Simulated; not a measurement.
# Barriers and T(E) in SiC/AlN/NbC, part 4 of 5

Is SiC/AlN/NbC a contact for electrons or for holes? The semiconductor is SiC zinc blende(111), undoped, with its far face capped by hydrogen, and the metal is NbC rock salt(111), with AlN wurtzite(0001) between them (whole bilayers). After relaxation the nearest pair at the metal is Nb–Al at 2.98 Å, at a slant. The common net has a side of 3.114 Å, which strains the semiconductor by +0.5 %, the layer between by -0.5 % and the metal by -2.1 %, against typed lattice constants near PBE's. The first steps treat the bulk crystals alone.

PBE DFT, plane waves, PAW files (the session's first sound run).

So far, transmission at the Fermi level (a spin, zone mean): step 5 (T(E) from the semiconductor into the metal, atomic planes …) 2.0e-5. Also channels of the lower lead: step 5 0.0278.

### 6. The contact's transmission, atomic planes in the barrier 8, gap between the electrodes 12.49 Å

Level of this step: PBE DFT, plane waves, PAW files; ballistic transmission by layer matching between semi-infinite leads.

System of this step: SiC/AlN/NbC. The cell holds 36 atoms: 13 C, 7 Si, 4 N, 4 Al, 7 Nb and 1 H. Its edges and angles: a = 3.114 Å, b = 3.114 Å, c = 59.024 Å, α = 90.0°, β = 90.0°, γ = 120.0°. Regions: left electrode, 14 atoms (7 C and 7 Si); barrier, 8 atoms (4 N and 4 Al); right electrode, 13 atoms (7 Nb and 6 C). Vacuum lies along c.

A thicker layer between them.

Contents of input.yaml:

```yaml
crystal:
  lattice:
    - [3.114, 0.0, 0.0]
    - [-1.557, 2.6968031074, 0.0]
    - [0.0, 0.0, 59.0239311386]
  atoms:
    - { symbol: C, position: [0.66666667, 0.33333333, 0.1372324724] }
    - { symbol: Si, position: [0.0, 0.0, 0.1478819713] }
    - { symbol: C, position: [0.0, 0.0, 0.1800277269] }
    - { symbol: Si, position: [0.33333333, 0.66666667, 0.1906772258] }
    - { symbol: C, position: [0.33333333, 0.66666667, 0.2228229814] }
    - { symbol: Si, position: [0.66666667, 0.33333333, 0.2334724803] }
    - { symbol: C, position: [0.66666667, 0.33333333, 0.2656182359] }
    - { symbol: Si, position: [0.0, 0.0, 0.2762677348] }
    - { symbol: C, position: [0.0, 0.0, 0.3084134905] }
    - { symbol: Si, position: [0.33333333, 0.66666667, 0.3190629893] }
    - { symbol: C, position: [0.33333333, 0.66666667, 0.351208745] }
    - { symbol: Si, position: [0.66666667, 0.33333333, 0.3618582439] }
    - { symbol: C, position: [0.66666667, 0.33333333, 0.3943087726] }
    - { symbol: Si, position: [0.0, 0.0, 0.4040254347] }
    - { symbol: "N", position: [0.0, 0.0, 0.4348805785] }
    - { symbol: Al, position: [0.33333333, 0.66666667, 0.4460025469] }
    - { symbol: "N", position: [0.33333333, 0.66666667, 0.4777901363] }
    - { symbol: Al, position: [0.0, 0.0, 0.4889622302] }
    - { symbol: "N", position: [0.0, 0.0, 0.5207821377] }
    - { symbol: Al, position: [0.33333333, 0.66666667, 0.5319240795] }
    - { symbol: "N", position: [0.33333333, 0.66666667, 0.5637547773] }
    - { symbol: Al, position: [0.0, 0.0, 0.5754198647] }
    - { symbol: Nb, position: [0.33333333, 0.66666667, 0.615686205] }
    - { symbol: C, position: [0.66666667, 0.33333333, 0.636491464] }
    - { symbol: Nb, position: [0.0, 0.0, 0.6591721989] }
    - { symbol: C, position: [0.33333333, 0.66666667, 0.6813953827] }
    - { symbol: Nb, position: [0.66666667, 0.33333333, 0.7036185664] }
    - { symbol: C, position: [0.0, 0.0, 0.7258417501] }
    - { symbol: Nb, position: [0.33333333, 0.66666667, 0.7480649339] }
    - { symbol: C, position: [0.66666667, 0.33333333, 0.7702881176] }
    - { symbol: Nb, position: [0.0, 0.0, 0.7925113013] }
    - { symbol: C, position: [0.33333333, 0.66666667, 0.814734485] }
    - { symbol: Nb, position: [0.66666667, 0.33333333, 0.8369576688] }
    - { symbol: C, position: [0.0, 0.0, 0.8591808525] }
    - { symbol: Nb, position: [0.33333333, 0.66666667, 0.8814040362] }
    - { symbol: H, position: [0.66666667, 0.33333333, 0.1185959638] }
kpoints:
  mp_grid: { grid: [12, 12, 1] }
scf:
  occupations: { method: fermi_dirac, width: 0.1 }
  max_iter: 150
hamiltonian:
  xc: pbe
efield:
  axis: 3
  dipole_correction: true
output:
  transmission:
    kmesh: [18, 18]
    e_range: [-2.5, 2.5]
    de: 0.05
    leads: [[5, 7], [28, 30]]
  dos: { projected: true, e_range: [-6, 5], de: 0.05 }
  write_potential: true
  write_density: true
  volumetric_format: npy
```

The run is started by

```console
> dft run input.yaml --threads 4 --pin off --max-ram 10240MiB --backend cpu --events-out ev --progress --plain --runs-dir out
```

Numbers of over 12 decimals in the logs are rounded to 6 here.

Log:

```text
[...]
Crystal: 36 atoms, lattice volume = 495.674 Å³
Basis set: ecut = 420 eV, 9653 PW (Γ)
Bands: 138, of which v1, the nominal top of the filled ones, is band 102 counted from 1 (101 counted from 0)
Symmetry: 6 space group operations
[...]
k-points: 19 of 144 (time reversal used)
[...]
SCF iter   1: F=—  HF=-43299.956573 eV  |F-HF|=—  |Δ(HF+E_count)|=         —  Δρ=6.48e-3  dr2=1.59e1  ethr=1.77e-3  p=-0.076 e·Å  D=-2.78e-2 V/Å  ΔV_dip=1.64 eV  dr2_dipole=1.24e1  V_vac-E_F(+/−)=4.58/2.94 eV  ⟨swp⟩=10.1  Hψ=14407  notcnv=0  defer=77
[...]
SCF iter  23: F=-43299.604179 eV  HF=-43299.604179 eV  |F-HF|=2.62e-9  |Δ(HF+E_count)|=   9.69e-9  Δρ=6.43e-7  dr2=5.10e-9  ethr=4.90e-11  p=-0.085 e·Å  D=-3.11e-2 V/Å  ΔV_dip=1.84 eV  dr2_dipole=1.03e-9  V_vac-E_F(+/−)=4.57/2.76 eV  ⟨swp⟩=32.0  Hψ=21599  notcnv=0
[...]
SCF 1 converged in 23 iterations: F = -43299.604179 eV  dr2 = 5.10e-9
[...]
transmission: 201 of 1998 steps passed
transmission: 402 of 1998 steps passed
[...]
transmission: 1998 of 1998 steps passed
[...]
SCF converged after 23 iterations
Free energy (F): -43299.604179 eV
[...]
Internal energy: -43299.384075 eV  (E = F + TS)
E sigma→0 (E₀):  -43299.494127 eV
Entropy (-TS):   -0.220104 eV (-6.114 meV/atom)
Fermi energy:    9.996133 eV
Dipole field:    D = -0.031101 V/Å  (p = -0.085194 e·Å, saw-weighted, corrected)
Work function:   Φ+ = 4.5725 eV (in doubt: plateau slope 1.6e-1 eV/Å)   Φ− = 2.7612 eV
[...]
--- Band table (eV; the first three rows and the last of 19) ---
  k-point 0: bands = [... 98 lower, 8.9328, 8.9328, 9.5194, 9.5194, 9.5449, 9.9160, 9.9160, 10.0475, ... 32 higher]
  k-point 1: bands = [... 98 lower, 8.7833, 9.1171, 9.1852, 9.4586, 9.5577, 9.7513, 10.1015, 10.1256, ... 32 higher]
  k-point 2: bands = [... 98 lower, 8.5469, 8.9869, 9.2665, 9.5820, 9.6160, 9.9394, 10.0536, 10.3611, ... 32 higher]
  k-point 18: bands = [... 98 lower, 9.3565, 9.5629, 10.9282, 10.9867, 11.0057, 11.2057, 11.4905, 11.5115, ... 32 higher]
--- Transmission ---
  basis      : 73 plane waves across, 54 finite elements along
  points     : 37, standing for a mesh of 18 x 18
[...]
channels       : 2.777778e-2 a spin
[...]
slowest decay  : 0.0712 /Å at (0.4444, 0.0556)
[...]
channels       : 1.129630e0 a spin
[...]
slowest decay  : 0.1014 /Å at (0.3333, 0.2778)
  junction   : crystal 0 to crystal 1, 16.94 to 44.03 Å
    transmission   : 3.140049e-6 a spin
[...]
```

Wall time 4.6 min (4 threads of Arm Neoverse V2, shared host); peak memory 2.6 GiB; 18 min of CPU time.

This step gave:

```yaml
free_energy: -43299.6042 eV
fermi_energy: 9.996 eV
transmission_at_the_fermi_level_a_spin_zone_mean: 3.14e-6
potential_step_in_the_lower_lead: 124.7 meV
```

One spin. Table of transmission, zone mean by energy, zero at the Fermi level:

```tsv
energy (eV)	transmission, zone mean
-2.50	1.1e-4
-2.35	1.2e-4
-2.25	1.2e-4
-2.10	1.4e-4
-1.95	1.6e-4
-1.80	2.1e-4
-1.70	1.3e-4
-1.55	7.4e-5
-1.40	0
-1.30	0
-1.15	0
-1.00	0
-0.90	0
-0.75	0
-0.60	0
-0.45	0
-0.35	0
-0.20	0
-0.05	1.4e-6
0.00	3.1e-6
0.05	3.9e-6
0.20	7.9e-6
0.35	2.3e-5
0.45	5.0e-5
0.60	1.8e-4
0.75	0.00137
0.90	0.0205
1.00	0.00363
1.15	0.00167
1.30	0.00195
1.40	0.00234
1.55	0.00335
1.70	0.00656
1.80	0.0113
1.95	0.0380
2.10	0.0778
2.15	0.0861
2.25	0.0487
2.35	0.0542
2.40	0.0767
2.50	0.0638
```

One spin. Open channels, zone mean against energy, zero at the Fermi level:

```tsv
energy (eV)	lower lead	upper lead
-2.400	0.806	0.593
-2.200	0.620	0.444
-2.000	0.435	0.370
-1.800	0.287	0.352
-1.600	0.102	0.367
-1.400	0	0.543
-1.200	0	0.657
-1.000	0	0.787
-0.800	0	0.917
-0.600	0	0.892
-0.400	0	1.08
-0.200	0	1.15
0.000	0.0278	1.13
0.200	0.0648	1.31
0.400	0.120	1.40
0.600	0.176	1.38
0.800	0.213	1.51
1.000	0.306	1.75
1.200	0.343	1.71
1.400	0.398	1.64
1.600	0.491	1.77
1.800	0.565	1.97
2.000	0.602	2.19
2.200	0.713	1.83
2.400	0.861	1.64
```

Transmission over k1 and k2. At 0.0000 eV from the Fermi level.

Ten even steps from '0' (0.00 × 1e-4) to '9' (1.64 × 1e-4):
```
050000000500000000
000000000000000000
000000000000000000
000000000000000000
000000000000000000
000000000000000000
000000000000000000
000000000000000000
950000000000000005
000000000000000000
000000000000000000
000000000000000000
000000000000000000
000000000000000000
000000000000000000
000000000000000000
000000000500000005
900000000900000000
```
Columns: k1 (b1) from -0.5 to 0.444; rows upwards: k2 (b2) from -0.5 to 0.444.

Projected DOS an atom over height of the atomic layer and energy from the Fermi level. Layers: H C Si C Si C Si C Si C Si C Si C Si N Al N Al N Al N Al Nb C Nb C Nb C Nb C Nb C Nb C Nb; projections on atoms miss part of the total, and the computed bands can run out at the top of the range; a column is the mean of 3 neighbouring layers, the last of those left over.

Ten even steps from '_' (0.00 states/eV) to '@' (1.70 states/eV), each cell a mean:
```
......__......::......::
..........__..--......::
....::..::........::..::
....::......::..==@@****
..__........::::====--++
____......::..--==**==##
__________..__::--++--**
______________::::--::==
______________--::--::--
______________....::..--
______________....::..==
________________......==
______________..____..--
______________--........
..::....______==..______
..--::::________........
::--::--..____::..::::--
..--::--::..::==------++
..--::--::--++++@@@@@@##
..--::----==----##****++
..::..::::++::::--::::::
::....::::==..::::::::::
```
Columns: height of the atomic layer (Å) from 7.94 to 50.7 (not evenly spaced); rows upwards: energy from the Fermi level (eV) from -6 to 5.

The semiconductor's channels close between -1.50 and -0.15 eV. In the worse lead the potential repeats within 125 meV, which the program flags as too much for a lead, so a field runs through the lead, as a polar stacking gives, or the lead is short. At one or more of this run's solves the program warned of density in the dipole ramp over its bound, where dipole, forces and levels can be off.

### 7. The contact's transmission, atomic planes in the barrier 12, gap between the electrodes 17.57 Å

System of this step: SiC/AlN/NbC. The cell holds 40 atoms: 13 C, 7 Si, 6 N, 6 Al, 7 Nb and 1 H. Its edges and angles: a = 3.114 Å, b = 3.114 Å, c = 64.098 Å, α = 90.0°, β = 90.0°, γ = 120.0°. Regions: left electrode, 14 atoms (7 C and 7 Si); barrier, 12 atoms (6 N and 6 Al); right electrode, 13 atoms (7 Nb and 6 C). Vacuum lies along c.

A thicker layer between them.

Contents of input.yaml:

```yaml
crystal:
  lattice:
    - [3.114, 0.0, 0.0]
    - [-1.557, 2.6968031074, 0.0]
    - [0.0, 0.0, 64.0979021856]
  atoms:
    - { symbol: C, position: [0.66666667, 0.33333333, 0.1263691903] }
    - { symbol: Si, position: [0.0, 0.0, 0.136175678] }
    - { symbol: C, position: [0.0, 0.0, 0.1657767851] }
    - { symbol: Si, position: [0.33333333, 0.66666667, 0.1755832728] }
    - { symbol: C, position: [0.33333333, 0.66666667, 0.2051843799] }
    - { symbol: Si, position: [0.66666667, 0.33333333, 0.2149908676] }
    - { symbol: C, position: [0.66666667, 0.33333333, 0.2445919747] }
    - { symbol: Si, position: [0.0, 0.0, 0.2543984624] }
    - { symbol: C, position: [0.0, 0.0, 0.2839995695] }
    - { symbol: Si, position: [0.33333333, 0.66666667, 0.2938060571] }
    - { symbol: C, position: [0.33333333, 0.66666667, 0.3234071642] }
    - { symbol: Si, position: [0.66666667, 0.33333333, 0.3332136519] }
    - { symbol: C, position: [0.66666667, 0.33333333, 0.3630954063] }
    - { symbol: Si, position: [0.0, 0.0, 0.3720429004] }
    - { symbol: "N", position: [0.0, 0.0, 0.4004555601] }
    - { symbol: Al, position: [0.33333333, 0.66666667, 0.4106971167] }
    - { symbol: "N", position: [0.33333333, 0.66666667, 0.4399684099] }
    - { symbol: Al, position: [0.0, 0.0, 0.4502561242] }
    - { symbol: "N", position: [0.0, 0.0, 0.4795571771] }
    - { symbol: Al, position: [0.33333333, 0.66666667, 0.4898171261] }
    - { symbol: "N", position: [0.33333333, 0.66666667, 0.5191281152] }
    - { symbol: Al, position: [0.0, 0.0, 0.5294158295] }
    - { symbol: "N", position: [0.0, 0.0, 0.5587168824] }
    - { symbol: Al, position: [0.33333333, 0.66666667, 0.5689768314] }
    - { symbol: "N", position: [0.33333333, 0.66666667, 0.5982878205] }
    - { symbol: Al, position: [0.0, 0.0, 0.6090295031] }
    - { symbol: Nb, position: [0.33333333, 0.66666667, 0.6461083718] }
    - { symbol: C, position: [0.66666667, 0.33333333, 0.6652666925] }
    - { symbol: Nb, position: [0.0, 0.0, 0.6861520272] }
    - { symbol: C, position: [0.33333333, 0.66666667, 0.7066160303] }
    - { symbol: Nb, position: [0.66666667, 0.33333333, 0.7270800333] }
    - { symbol: C, position: [0.0, 0.0, 0.7475440364] }
    - { symbol: Nb, position: [0.33333333, 0.66666667, 0.7680080394] }
    - { symbol: C, position: [0.66666667, 0.33333333, 0.7884720425] }
    - { symbol: Nb, position: [0.0, 0.0, 0.8089360455] }
    - { symbol: C, position: [0.33333333, 0.66666667, 0.8294000486] }
    - { symbol: Nb, position: [0.66666667, 0.33333333, 0.8498640517] }
    - { symbol: C, position: [0.0, 0.0, 0.8703280547] }
    - { symbol: Nb, position: [0.33333333, 0.66666667, 0.8907920578] }
    - { symbol: H, position: [0.66666667, 0.33333333, 0.1092079422] }
kpoints:
  mp_grid: { grid: [12, 12, 1] }
scf:
  occupations: { method: fermi_dirac, width: 0.1 }
  max_iter: 150
hamiltonian:
  xc: pbe
efield:
  axis: 3
  dipole_correction: true
output:
  transmission:
    kmesh: [18, 18]
    e_range: [-2.5, 2.5]
    de: 0.05
    leads: [[5, 7], [32, 34]]
  dos: { projected: true, e_range: [-6, 5], de: 0.05 }
  write_potential: true
  write_density: true
  volumetric_format: npy
```

Log:

```text
[...]
Crystal: 40 atoms, lattice volume = 538.284 Å³
Basis set: ecut = 420 eV, 10451 PW (Γ)
Bands: 150, of which v1, the nominal top of the filled ones, is band 110 counted from 1 (109 counted from 0)
Symmetry: 6 space group operations
[...]
k-points: 19 of 144 (time reversal used)
[...]
channels       : 1.129630e0 a spin
[...]
slowest decay  : 0.1005 /Å at (0.3333, 0.2778)
  junction   : crystal 0 to crystal 1, 16.94 to 49.35 Å
    transmission   : 1.189997e-7 a spin
[...]
[key lines of the parts left out:]
SCF converged after 21 iterations
Free energy (F): -45148.064834 eV
Fermi energy:    10.011078 eV
Dipole field:    D = -0.028573 V/Å  (p = -0.084998 e·Å, saw-weighted, corrected)
Work function:   Φ+ = 4.5416 eV (in doubt: plateau slope 3.4e-1 eV/Å)   Φ− = 2.7627 eV
```

Elapsed: 5.6 min, on 4 threads; peak memory 2.9 GiB; 22 min of CPU time.

The semiconductor's channels close between -1.50 and -0.15 eV. In the worse lead the potential repeats within 124 meV, which the program flags as too much for a lead, so a field runs through the lead, as a polar stacking gives, or the lead is short. At one or more of this run's solves the program warned of density in the dipole ramp over its bound, where dipole, forces and levels can be off.

### 8. Side by side

Times are for 4 threads of Arm Neoverse V2, shared host. The series side by side:

```tsv
no.	gap between the electrodes (Å)	potential step in the lower lead (meV)	time	memory (GiB)
1	7.42	126.8	3.3 min	2.2
2	12.49	124.7	4.6 min	2.6
3	17.57	124	5.6 min	2.9
```

The runs together. The transmission, zone mean by energy, zero at the Fermi level:

```tsv
energy (eV)	7.42	12.49	17.57
-2.400	0.00435	1.2e-4	6.2e-6
-2.200	0.00477	1.3e-4	6.4e-6
-2.000	0.00706	1.5e-4	7.1e-6
-1.800	0.00583	2.1e-4	9.4e-6
-1.600	0.00294	8.6e-5	2.9e-6
-1.400	0	0	0
-1.200	0	0	0
-1.000	0	0	0
-0.800	0	0	0
-0.600	0	0	0
-0.400	0	0	0
-0.200	0	0	0
0.000	2.0e-5	3.1e-6	1.2e-7
0.200	5.0e-5	7.9e-6	4.4e-7
0.400	6.1e-4	3.5e-5	2.4e-6
0.600	0.00286	1.8e-4	1.2e-5
0.800	0.0748	0.00414	1.9e-4
1.000	0.0198	0.00363	0.00112
1.200	0.0171	0.00165	2.6e-4
1.400	0.0208	0.00234	4.3e-4
1.600	0.0405	0.00557	8.4e-4
1.800	0.0564	0.0113	0.00234
2.000	0.0915	0.0467	0.0175
2.100	0.111	0.0778	0.0396
2.150	0.0899	0.0861	0.0302
2.200	0.109	0.0721	0.0299
2.250	0.102	0.0487	0.0491
2.350	0.111	0.0542	0.0350
2.400	0.0959	0.0767	0.0328
```

(Part 4 of 5 ends here.)

[Logs are printed without paths, hosts, clocks, repeated set-up lines and the standing remarks that a program may print on its own settings, such as how far it seeks lower states.]

[Hosts, paths, dates, database ids (printed as entryN), source tags and the programs' standing remarks are cut or masked in the printed files.]
